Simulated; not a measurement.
Computed results, one entry a study.

### The 1T-PtSSe bilayer (AA) between two gates

The cell holds 6 atoms: 2 Se, 2 Pt and 2 S. Its edges and angles: a = 3.647 Å, b = 3.647 Å, c = 44.697 Å, α = 90.0°, β = 90.0°, γ = 120.0°. Regions: layer 1: 1T-PtSSe, 3 atoms (1 Se, 1 Pt and 1 S); layer 2: 1T-PtSSe, 3 atoms (1 Se, 1 Pt and 1 S). Vacuum lies along c.

```xyz
6
Lattice="3.6466 0.0000 0.0000 -1.8233 3.1581 0.0000 0.0000 0.0000 44.6968" Properties=species:S:1:pos:R:3
Se    1.8233    1.0527   18.6500
Pt    0.0000    0.0000   20.0013
S     0.0000    2.1054   21.1904
Se    1.8233    1.0527   23.5164
Pt    0.0000    0.0000   24.8307
S     0.0000    2.1054   26.0468
```

```yaml
method: plane-wave DFT, PBE-D3(BJ), built-in PAW (and 2 further levels or steps)
program: unnamed code
settings_of_one_run: cutoff 420 eV, 48×48×1 k-mesh, Fermi-Dirac occupations, smearing width 0.02585 eV, 2 layers, stack 1T-PtSSe bilayer (AA), gates two, alike, added electrons 0, PAW set soft 2, distance from the layer to a gate 4.5 Å
cost: 11 runs, 33 min in all on 4 threads of Intel Xeon Gold 6455B (Sapphire Rapids), shared host (the runs of this entry)
notes: The program’s warnings: xc potential rough in thin density. Spin-orbit coupling is left out, which matters for the bands of elements this heavy.
gap_with_uncharged_gates: 0.343 eV
gate_voltage_at_11x1e13_holes_per_cm2: -3.81 V
gate_voltage_at_6x1e13_electrons_per_cm2: +2.09 V
total_capacitance_near_9x1e13_holes_per_cm2: 4.77 µF/cm²
```

Putting 11×10¹³ holes per cm² on the layer takes -3.81 V on the gates; how far the Fermi level moves against the bands is taken for single layers without spin and with an even electron count alone. Between the first holes and the first electrons the voltage runs over 1.27 V: the drop across the plates for that charge, plus the way of the Fermi level through the region of the 0.34 eV gap. The zero of the voltage lies where the smearing puts the uncharged Fermi level.

[Logs are printed without paths, hosts, clocks, repeated set-up lines and the standing remarks that a program may print on its own settings, such as how far it seeks lower states.]

[Hosts, paths, dates, database ids (printed as entryN), source tags and the programs' standing remarks are cut or masked in the printed files.]

[Maps of the electrostatic potential energy from the program leave out the sawtooth potential of an applied field or a dipole correction, so their vacuum need not be flat; planar profiles and work functions include it.]
